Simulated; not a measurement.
# Gate voltage at the highest density: 1T-TiSe2 monolayer

A layer charged from two gates alike needs a voltage that grows with the carrier density; the slope is e over the total capacitance.

Set-up. Plane waves with PAW datasets (the program's set soft_2), PBE-D3(BJ); isolated slab, charged sheets 4.5 Å from the outer atoms behind model barriers, atoms held, Fermi-Dirac smearing of 0.02585 eV. The voltage is that of the gates (their mean) against the layer's Fermi level, from the uncharged case, which has no gap over 0.05 eV.

| run | added electrons (10¹³ per cm²) | gate voltage (V) |
| --- | --- | --- |
| run 1 | 1.00 | 0.32 |
| run 2 | 2.00 | 0.64 |
| run 3 | 4.00 | 1.27 |
| run 4 | 7.00 | 2.22 |
| run 5 | 11.00 | ? |

**Question.** What value belongs in the row marked “?”, and how far can the other rows tell?

A least-squares line through the 4 rows shown has slope 0.3164 and intercept 0.0051; no row lies more than 0.01 V off it. The capacitance is 1.602/0.3164 = 5.06 µF/cm², against 3.94 µF/cm² for plates 4.5 Å apart in vacuum on both sides; it is the larger, as where the added charge has its centre outside the outer atoms (not examined here). At 11.00 it gives 0.3164 × 11.00 + 0.0051 = 3.49 V, beyond the rows fitted. Rounding and scatter of the rows alone allow about ±0.012 V there.

The run itself gives 3.47 V: a miss of −0.02 V, or 0.6 % of the value. The capacitance rises a little towards the highest density.

**Limits.** The gates are model sheets, not atoms, and low densities sample few k-points.

Wall times in the study that this comes from, which may hold more runs than are used here (PBE-D3(BJ), TiSe2, 3 atoms, cutoff 420 eV), all on 4 threads of Arm Neoverse V1, shared host:

| run | charge | k-mesh | wall time |
| --- | --- | --- | --- |
| cell relaxation | 0 | 12×12×1 | 19 s |
| SCF, bands and DOS | 0 | 48×48×1 | 82 s |
| SCF | -0.010492 | 48×48×1 | 82 s |
| SCF | -0.020986 | 48×48×1 | 82 s |
| SCF | -0.04197 | 48×48×1 | 83 s |
| SCF | -0.07345 | 48×48×1 | 85 s |
| SCF | -0.11542 | 48×48×1 | 85 s |
| SCF, bands and DOS | +0.020986 | 48×48×1 | 89 s |
| SCF, bands and DOS | +0.062956 | 48×48×1 | 99 s |
| relaxation of atoms | +0.062956 | 18×18×1 | 31 s |
| relaxation of atoms | +0.020986 | 18×18×1 | 32 s |
